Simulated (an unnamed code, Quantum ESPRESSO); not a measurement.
# Mode couplings of ScCo (Pm-3m) in a second program

Aim: mode couplings and λ of ScCo (Pm-3m) by double-delta sums in Quantum ESPRESSO.

Method: DFT PBEsol, scalar-relativistic, plane waves, PAW, in the first sound run; inputs show where later runs differ, in the unnamed code and Quantum ESPRESSO 7.5.

### Step 1. Starting point

The structure is cubic, space group Pm-3m (No. 221). The conventional cell has a = 3.145 Å, b = 3.145 Å, c = 3.145 Å, α = 90.00°, β = 90.00°, γ = 90.00°. Nearest to Sc lie 8 Co at 2.72 Å. Nearest to Co lie 8 Sc at 2.72 Å. Farther neighbours are not listed.

### Step 2. Relaxing cell and atoms

The structure is brought to rest under this functional.

input.yaml reads:

```yaml
crystal:
  lattice:
    - [3.145, 0.0, 0.0]
    - [0.0, 3.145, 0.0]
    - [0.0, 0.0, 3.145]
  atoms:
    - { symbol: Sc, position: [0.5, 0.5, 0.5], spin: -0.15 }
    - { symbol: Co, position: [0.0, 0.0, 0.0], spin: 0.67 }
kpoints:
  mp_grid: { grid: [10, 10, 10] }
hamiltonian:
  xc: pbesol
scf:
  occupations: { method: gaussian, width: 0.1 }
output:
  forces: true
  stress: true
  eigenvalues: true
  populations: true
magnetization:
  spin_polarized: true
relax:
  adjacent_minimum: "off"
  f_tol: 0.005
  max_steps: 80
  cell: { stress_tol: 0.05 }
```

On the command line:

```console
$ dft run input.yaml --threads 4 --pin off --max-ram 8192MiB --backend cpu --events-out ev --progress --plain --runs-dir out
```

Numbers of over 12 decimals in the logs are rounded to 6 here.

Output:

```text
[the first part of the log is left out]
  E_ewald      = -3429.147695
  E_core_change = 0.317444  (= ΣΔE_core)
  E_smearing   = -0.006206  (= −TS)
  E_closure    = -0.000000  (closes the sum)
  Σ components = -7205.082971   (vs F -7205.082971, Δ=0.00e0)
--- Forces (eV/Å), atoms counted from 1 ---
  atom   1  Sc    -0.00000000     0.00000000     0.00000000
  atom   2  Co     0.00000000     0.00000000     0.00000000
  max |Σ_I F_I| component: 2.16e-29 eV/Å
--- Stress (GPa, compression-positive) ---
       -0.025274       0.000000      -0.000000
        0.000000      -0.025274      -0.000000
       -0.000000      -0.000000      -0.025274
  P = ⅓ Tr σ = -0.0253 GPa (-0.253 kbar)
--- Band table (eV; the first three rows and the last of 112) ---
  k-point 0 ↑: bands = ["-79.2885", "-42.7231", "-42.7231", "-42.7231", "-33.5527", "-12.1214", "-12.1214", "-12.1214", "8.1232", "11.9118", "11.9118", "14.0044", "14.0044", "14.0044", "16.8105", "16.8105", "19.5366", "19.5366", "19.5366"]
  k-point 1 ↑: bands = ["-79.2883", "-42.7249", "-42.7230", "-42.7230", "-33.5479", "-12.1649", "-12.1183", "-12.1183", "8.3177", "11.9902", "11.9969", "13.9880", "13.9880", "14.0298", "16.7222", "16.8322", "19.1746", "19.1746", "19.5032"]
  k-point 2 ↑: bands = ["-79.2881", "-42.7295", "-42.7226", "-42.7226", "-33.5354", "-12.2772", "-12.1101", "-12.1101", "8.8785", "12.2068", "12.2126", "13.9477", "13.9477", "14.0976", "16.4713", "16.7932", "18.4455", "18.4455", "19.4141"]
  k-point 55 ↓: bands = ["-79.2855", "-42.7369", "-42.7369", "-42.7369", "-33.4179", "-12.4395", "-12.4395", "-12.4395", "13.1593", "13.1593", "13.1593", "13.7776", "13.7776", "13.7776", "14.6474", "14.6474", "20.2459", "20.2459", "21.1892"]
--- Relaxed structure (4 steps of the walk, 4 accepted, 1 SCFs on fresh bases) ---
  F+E_penalty+E_count = -7205.08297084 eV   max|allowed force component| = 1.026e-29 eV/Å   (the final SCF, on the basis selected at the relaxed cell)
  cell:  # Å, volume = 28.9956 Å³
    - [3.072162, 0, 0]
    - [0, 3.072162, 0]
    - [0, 0, 3.072162]
  atoms:
    - { symbol: Sc, position: [0.500000, 0.500000, 0.500000] }
    - { symbol: Co, position: [0, 0, 0] }
--- Löwdin populations: 2 sites ---
  site symbol       q [e]    m [muB]
     0     Sc     10.8534    -0.0000
     1     Co     16.8813     0.0000
  spilling = 0.009477 (of n_electrons = 28.000000)
```

Run time: 11 s. Hardware: 4 threads of Arm Neoverse V1, shared host; peak memory 0.38 GiB.

The steps of the relaxation:

| step | energy less that of the first step (eV) | largest force component (eV/Å) | pressure (GPa) | volume (Å³) |
| --- | --- | --- | --- | --- |
| 1 | 0.0000 | 0.0000 | -7.77 | 31.11 |
| 2 | -0.0507 | 0.0000 | 2.78 | 28.42 |
| 3 | -0.0552 | 0.0000 | -0.39 | 29.08 |
| 4 | -0.0554 | 0.0000 | 0.00 | 29.00 |
| 5 | -0.0546 | 0.0000 | -0.03 | 29.00 |

The log counts 1 steps on a newly chosen plane-wave basis, not all of them marked here; energy and pressure can jump at such steps.

| conventional cell, symmetrised | before | after | change |
| --- | --- | --- | --- |
| a (Å) | 3.145 | 3.072 | -2.3 % |
| b (Å) | 3.145 | 3.072 | -2.3 % |
| c (Å) | 3.145 | 3.072 | -2.3 % |
| volume (Å³/atom) | 15.55 | 14.50 | -6.8 % |

Final coordinates:

```cif
data_structure
_symmetry_space_group_name_H-M 'P 1'
_symmetry_Int_Tables_number 1
_cell_length_a 3.0722
_cell_length_b 3.0722
_cell_length_c 3.0722
_cell_angle_alpha 90.000
_cell_angle_beta 90.000
_cell_angle_gamma 90.000
_cell_volume 29.00
loop_
_atom_site_label
_atom_site_type_symbol
_atom_site_fract_x
_atom_site_fract_y
_atom_site_fract_z
_atom_site_occupancy
Sc1 Sc 0.50000 0.50000 0.50000 1
Co2 Co 0.00000 0.00000 0.00000 1
```

This step gave:

```yaml
pressure: -0.02527 GPa
volume_per_atom: 14.50 Å³
metallic_on_mesh: yes
gap_on_the_k_mesh: 0 eV
```

The largest force is now zero by symmetry and the largest stress component 0.025 GPa.

### Step 3. Ground state with pw.x

ph.x needs a tightly converged ground state on the same k mesh; the cell is that of the step before.

This step: DFT PBEsol, scalar-relativistic, plane waves, GBRV ultrasoft pseudopotentials (Quantum ESPRESSO 7.5).

pw.in reads:

```
 &control
    calculation='scf',
    prefix='x',
    outdir='./tmp',
    pseudo_dir='./pseudo',
    tprnfor=.true.,
    tstress=.true.,
 /
 &system
    ibrav=1,
    celldm(1)=5.80554409,
    nat=2,
    ntyp=2,
    ecutwfc=52.0,
    ecutrho=416.0,
    occupations='smearing',
    smearing='mp',
    degauss=0.01469973,
    nbnd=24,
 /
 &electrons
    conv_thr=1.0d-11,
    mixing_beta=0.5,
 /
ATOMIC_SPECIES
 Sc     44.9559  Sc.upf
 Co     58.9332  Co.upf
ATOMIC_POSITIONS crystal
 Sc     0.500000000   0.500000000   0.500000000
 Co     0.000000000   0.000000000   0.000000000
K_POINTS automatic
 6 6 6 0 0 0
```

On the command line:

```console
$ OMP_NUM_THREADS=1 mpirun -n 4 pw.x -nk 4 -in pw.in > pw.x.log
```

Output:

```text
Program PWSCF v.7.5

     This program is part of the open-source Quantum ESPRESSO suite
     for quantum simulation of materials; please cite
         "P. Giannozzi et al., J. Phys.:Condens. Matter 21 395502 (2009);
         "P. Giannozzi et al., J. Phys.:Condens. Matter 29 465901 (2017);
         "P. Giannozzi et al., J. Chem. Phys. 152 154105 (2020);
     in publications or presentations arising from this work. More details at

     G-vector sticks info
     --------------------
     sticks:   dense  smooth     PW     G-vecs:    dense   smooth      PW
     Sum        1109     553    177                28113     9843    1791

     Using Slab Decomposition

     bravais-lattice index     =            1
     lattice parameter (alat)  =       5.8055  a.u.
     unit-cell volume          =     195.6720 (a.u.)^3
     number of atoms/cell      =            2
     number of atomic types    =            2
     number of electrons       =        28.00
     number of Kohn-Sham states=           24
     kinetic-energy cutoff     =      52.0000  Ry
     charge density cutoff     =     416.0000  Ry
     scf convergence threshold =      1.0E-11
     mixing beta               =       0.5000
     number of iterations used =            8  plain     mixing
     Exchange-correlation= SLA  PW   PSX  PSC
                           (   1   4  10   8   0   0   0)

     celldm(1)=   5.805544  celldm(2)=   0.000000  celldm(3)=   0.000000
     celldm(4)=   0.000000  celldm(5)=   0.000000  celldm(6)=   0.000000

     crystal axes: (cart. coord. in units of alat)
               a(1) = (   1.000000   0.000000   0.000000 )
               a(2) = (   0.000000   1.000000   0.000000 )
               a(3) = (   0.000000   0.000000   1.000000 )

     reciprocal axes: (cart. coord. in units 2 pi/alat)
               b(1) = (  1.000000  0.000000  0.000000 )
               b(2) = (  0.000000  1.000000  0.000000 )
               b(3) = (  0.000000  0.000000  1.000000 )

     PseudoPot. # 1 for Sc read from file:
     ./pseudo/Sc.upf
     Pseudo is Ultrasoft + core correction, Zval = 11.0
     Using radial grid of  849 points,  6 beta functions with:
                l(1) =   0
                l(2) =   0
                l(3) =   1
                l(4) =   1
                l(5) =   2
                l(6) =   2
     Q(r) pseudized with  6 coefficients,  rinner =    1.200   1.200   1.200
                                                       1.200   1.200

     PseudoPot. # 2 for Co read from file:
     ./pseudo/Co.upf
     Pseudo is Ultrasoft + core correction, Zval = 17.0
     Using radial grid of  863 points,  6 beta functions with:
                l(1) =   0
                l(2) =   0
                l(3) =   1
                l(4) =   1
                l(5) =   2
                l(6) =   2
     Q(r) pseudized with  8 coefficients,  rinner =    1.200   1.200   1.200
                                                       1.200   1.200

     atomic species   valence    mass     pseudopotential
     Sc               11.00    44.95590     Sc( 1.00)
     Co               17.00    58.93320     Co( 1.00)

     48 Sym. Ops., with inversion, found

   Cartesian axes

     site n.     atom                  positions (alat units)
         1        Sc     tau(   1) = (   0.5000000   0.5000000   0.5000000  )
         2        Co     tau(   2) = (   0.0000000   0.0000000   0.0000000  )

     number of k points=    20  Methfessel-Paxton smearing, width (Ry)=  0.0147
                       cart. coord. in units 2pi/alat
        k(    1) = (   0.0000000   0.0000000   0.0000000), wk =   0.0092593
        k(    2) = (   0.0000000   0.0000000   0.1666667), wk =   0.0555556
        k(    3) = (   0.0000000   0.0000000   0.3333333), wk =   0.0555556
        k(    4) = (   0.0000000   0.0000000  -0.5000000), wk =   0.0277778
        k(    5) = (   0.0000000   0.1666667   0.1666667), wk =   0.1111111
        k(    6) = (   0.0000000   0.1666667   0.3333333), wk =   0.2222222
        k(    7) = (   0.0000000   0.1666667  -0.5000000), wk =   0.1111111
        k(    8) = (   0.0000000   0.3333333   0.3333333), wk =   0.1111111
        k(    9) = (   0.0000000   0.3333333  -0.5000000), wk =   0.1111111
        k(   10) = (   0.0000000  -0.5000000  -0.5000000), wk =   0.0277778
        k(   11) = (   0.1666667   0.1666667   0.1666667), wk =   0.0740741
        k(   12) = (   0.1666667   0.1666667   0.3333333), wk =   0.2222222
        k(   13) = (   0.1666667   0.1666667  -0.5000000), wk =   0.1111111
        k(   14) = (   0.1666667   0.3333333   0.3333333), wk =   0.2222222
        k(   15) = (   0.1666667   0.3333333  -0.5000000), wk =   0.2222222
        k(   16) = (   0.1666667  -0.5000000  -0.5000000), wk =   0.0555556
        k(   17) = (   0.3333333   0.3333333   0.3333333), wk =   0.0740741
        k(   18) = (   0.3333333   0.3333333  -0.5000000), wk =   0.1111111
        k(   19) = (   0.3333333  -0.5000000  -0.5000000), wk =   0.0555556
        k(   20) = (  -0.5000000  -0.5000000  -0.5000000), wk =   0.0092593

     Dense  grid:    28113 G-vectors     FFT dimensions: (  40,  40,  40)

     Smooth grid:     9843 G-vectors     FFT dimensions: (  27,  27,  27)

     Check: negative core charge=   -0.000020

     Initial potential from superposition of free atoms

     starting charge      26.9977, renormalised to      28.0000
     Starting wfcs are   26 randomized atomic wfcs

     Self-consistent Calculation

     iteration #  1     ecut=    52.00 Ry     beta= 0.50
     Davidson diagonalization with overlap
     ethr =  1.00E-02,  avg # of iterations =  3.5

     total energy              =    -382.85308166 Ry
     estimated scf accuracy    <      15.78210981 Ry

     iteration #  2     ecut=    52.00 Ry     beta= 0.50
     Davidson diagonalization with overlap
     ethr =  1.00E-02,  avg # of iterations =  3.6

     total energy              =    -392.91768652 Ry
     estimated scf accuracy    <      33.18196668 Ry

     iteration #  3     ecut=    52.00 Ry     beta= 0.50
     Davidson diagonalization with overlap
     ethr =  1.00E-02,  avg # of iterations =  2.0

     total energy              =    -392.83140039 Ry
     estimated scf accuracy    <       9.16551950 Ry

     iteration #  4     ecut=    52.00 Ry     beta= 0.50
     Davidson diagonalization with overlap
     ethr =  1.00E-02,  avg # of iterations =  1.1

     total energy              =    -393.71475096 Ry
     estimated scf accuracy    <       3.55323351 Ry

     iteration #  5     ecut=    52.00 Ry     beta= 0.50
[...]
total energy              =    -392.69507126 Ry
     estimated scf accuracy    <       1.24966158 Ry

     iteration # 13     ecut=    52.00 Ry     beta= 0.50
     Davidson diagonalization with overlap
     ethr =  2.26E-03,  avg # of iterations =  1.0

     total energy              =    -392.57858131 Ry
     estimated scf accuracy    <       0.94868794 Ry

     iteration # 14     ecut=    52.00 Ry     beta= 0.50
     Davidson diagonalization with overlap
     ethr =  2.26E-03,  avg # of iterations =  1.0

     total energy              =    -392.61457880 Ry
     estimated scf accuracy    <       0.22233235 Ry

     iteration # 15     ecut=    52.00 Ry     beta= 0.50
     Davidson diagonalization with overlap
     ethr =  7.94E-04,  avg # of iterations =  1.2

     total energy              =    -392.51433194 Ry
     estimated scf accuracy    <       0.29308255 Ry

     iteration # 16     ecut=    52.00 Ry     beta= 0.50
     Davidson diagonalization with overlap
     ethr =  7.94E-04,  avg # of iterations =  1.6

     total energy              =    -392.55519402 Ry
     estimated scf accuracy    <       0.13328140 Ry

[...]
total energy              =    -392.56010170 Ry
[...]
iteration # 23     ecut=    52.00 Ry     beta= 0.50
     Davidson diagonalization with overlap
     ethr =  8.07E-07,  avg # of iterations =  4.0

     total energy              =    -392.56302079 Ry
     estimated scf accuracy    <       0.00002414 Ry

     iteration # 24     ecut=    52.00 Ry     beta= 0.50
     Davidson diagonalization with overlap
     ethr =  8.62E-08,  avg # of iterations =  2.1

     total energy              =    -392.56301723 Ry
     estimated scf accuracy    <       0.00002861 Ry

     iteration # 25     ecut=    52.00 Ry     beta= 0.50
     Davidson diagonalization with overlap
     ethr =  8.62E-08,  avg # of iterations =  1.9

     total energy              =    -392.56302196 Ry
     estimated scf accuracy    <       0.00000043 Ry

     iteration # 26     ecut=    52.00 Ry     beta= 0.50
     Davidson diagonalization with overlap
     ethr =  1.55E-09,  avg # of iterations =  2.2

     total energy              =    -392.56302136 Ry
     estimated scf accuracy    <       0.00000231 Ry

     iteration # 27     ecut=    52.00 Ry     beta= 0.50
     Davidson diagonalization with overlap
     ethr =  1.55E-09,  avg # of iterations =  2.2

     total energy              =    -392.56302162 Ry
     estimated scf accuracy    <       0.00000002 Ry

     iteration # 28     ecut=    52.00 Ry     beta= 0.50
     Davidson diagonalization with overlap
     ethr =  6.53E-11,  avg # of iterations =  1.9

     total energy              =    -392.56302163 Ry
     estimated scf accuracy    <          3.9E-10 Ry

     iteration # 29     ecut=    52.00 Ry     beta= 0.50
     Davidson diagonalization with overlap
     ethr =  1.38E-12,  avg # of iterations =  2.0

     total energy              =    -392.56302163 Ry
     estimated scf accuracy    <          5.7E-10 Ry

     iteration # 30     ecut=    52.00 Ry     beta= 0.50
     Davidson diagonalization with overlap
     ethr =  1.38E-12,  avg # of iterations =  1.2

     End of self-consistent calculation

          k = 0.0000 0.0000 0.0000 (  1237 PWs)   bands (ev):

   -79.4512 -42.8877 -42.8877 -42.8877 -33.6474 -12.2164 -12.2164 -12.2164
     8.0127  11.8077  11.8077  13.8602  13.8602  13.8602  16.7182  16.7182
    19.4455  19.4455  19.4455  23.7251  23.7251  23.7251  30.6288  30.6288

          k = 0.0000 0.0000 0.1667 (  1261 PWs)   bands (ev):

   -79.4510 -42.8923 -42.8874 -42.8874 -33.6350 -12.3292 -12.2082 -12.2082
     8.5442  12.0197  12.0251  13.8178  13.8178  13.9259  16.4781  16.7348
    18.6050  18.6050  19.3578  22.1079  25.0623  25.0623  29.9554  31.2573

          k = 0.0000 0.0000 0.3333 (  1233 PWs)   bands (ev):

   -79.4505 -42.9014 -42.8866 -42.8866 -33.6100 -12.5490 -12.1919 -12.1919
     9.9643  12.3371  12.5437  13.7467  13.7467  14.0645  15.8877  16.0591
    17.4768  17.4768  19.1750  20.6588  27.7249  27.7249  28.8554  31.1310

          k = 0.0000 0.0000-0.5000 (  1238 PWs)   bands (ev):

   -79.4503 -42.9060 -42.8863 -42.8863 -33.5974 -12.6562 -12.1837 -12.1837
    11.4462  11.9364  12.8994  13.7189  13.7189  14.1376  15.1517  15.4936
    17.0298  17.0298  19.0796  20.6548  28.4002  30.6403  30.6403  30.8815

          k = 0.0000 0.1667 0.1667 (  1261 PWs)   bands (ev):

   -79.4508 -42.8921 -42.8916 -42.8870 -33.6231 -12.3271 -12.3091 -12.1995
     9.0374  12.1634  12.2717  13.6696  13.7331  13.9915  16.5030  16.7138
    17.7828  18.2480  19.2726  22.5698  23.8523  26.0115  30.0041  32.3974

          k = 0.0000 0.1667 0.3333 (  1231 PWs)   bands (ev):

   -79.4503 -42.9008 -42.8910 -42.8863 -33.5992 -12.5327 -12.2955 -12.1820
[...]
k = 0.0000 0.1667-0.5000 (  1240 PWs)   bands (ev):

[...]
k = 0.0000 0.3333 0.3333 (  1242 PWs)   bands (ev):

[...]
k = 0.0000 0.3333-0.5000 (  1242 PWs)   bands (ev):

[...]
k = 0.0000-0.5000-0.5000 (  1228 PWs)   bands (ev):

[...]
k = 0.1667 0.1667 0.1667 (  1244 PWs)   bands (ev):

[...]
k = 0.1667 0.1667 0.3333 (  1235 PWs)   bands (ev):

[...]
k = 0.1667 0.1667-0.5000 (  1250 PWs)   bands (ev):

[...]
k = 0.1667 0.3333 0.3333 (  1237 PWs)   bands (ev):

[...]
k = 0.1667 0.3333-0.5000 (  1242 PWs)   bands (ev):

[...]
k = 0.1667-0.5000-0.5000 (  1232 PWs)   bands (ev):

[...]
k = 0.3333 0.3333 0.3333 (  1229 PWs)   bands (ev):

[...]
k = 0.3333 0.3333-0.5000 (  1232 PWs)   bands (ev):

[...]
12.5647  12.7008  13.0532  13.1642  13.2674  14.2116  14.7783  15.5080
    18.5988  19.3082  21.2383  21.5879  23.0940  25.7203  25.9597  27.0473

          k = 0.3333-0.5000-0.5000 (  1244 PWs)   bands (ev):

   -79.4486 -42.9019 -42.9019 -42.8973 -33.5238 -12.5456 -12.5456 -12.4384
    12.6829  12.7701  12.9846  12.9846  14.1569  14.1569  14.5360  14.9625
    19.0070  20.1351  22.0624  22.0624  22.1060  24.1814  26.1833  27.3562

          k =-0.5000-0.5000-0.5000 (  1208 PWs)   bands (ev):

   -79.4484 -42.9014 -42.9014 -42.9014 -33.5128 -12.5346 -12.5346 -12.5346
    13.0194  13.0194  13.0194  13.6785  13.6785  13.6785  14.5432  14.5432
    20.1591  20.1591  21.0729  23.5749  23.5749  23.5749  25.8155  25.8155

     the Fermi energy is    14.8100 ev

!    total energy              =    -392.56302163 Ry
     estimated scf accuracy    <          3.5E-12 Ry
     smearing contrib. (-TS)   =      -0.00002195 Ry
     internal energy E=F+TS    =    -392.56299968 Ry

     The total energy is F=E-TS. E is the sum of the following terms:
     one-electron contribution =    -216.34023659 Ry
     hartree contribution      =     121.45685388 Ry
     xc contribution           =     -45.64191013 Ry
     ewald contribution        =    -252.03770684 Ry

     convergence has been achieved in  30 iterations

     Forces acting on atoms (cartesian axes, Ry/au):

     atom    1 type  1   force =     0.00000000    0.00000000    0.00000000
     atom    2 type  2   force =     0.00000000    0.00000000    0.00000000

     Total force =     0.000000     Total SCF correction =     0.000000

     Computing stress (Cartesian axis) and pressure

          total   stress  (Ry/bohr**3)                   (kbar)     P=       -3.65
  -0.00002478   0.00000000   0.00000000           -3.65        0.00        0.00
   0.00000000  -0.00002478   0.00000000            0.00       -3.65        0.00
   0.00000000   0.00000000  -0.00002478            0.00        0.00       -3.65

     Writing all to output data dir ./tmp/x.save/ :
     XML data file, charge density, pseudopotentials, collected wavefunctions

   JOB DONE.
```

Hardware: 4 MPI ranks.

Numbers from this step:

* pressure: -0.365 GPa

With these potentials, mesh and smearing the cell is at -0.36 GPa.

[end of part 1 of 7]

[Logs are printed without paths, hosts, clocks, repeated set-up lines and the standing remarks that a program may print on its own settings, such as how far it seeks lower states.]

[Hosts, paths, dates, database ids (printed as entryN), source tags and the programs' standing remarks are cut or masked in the printed files.]
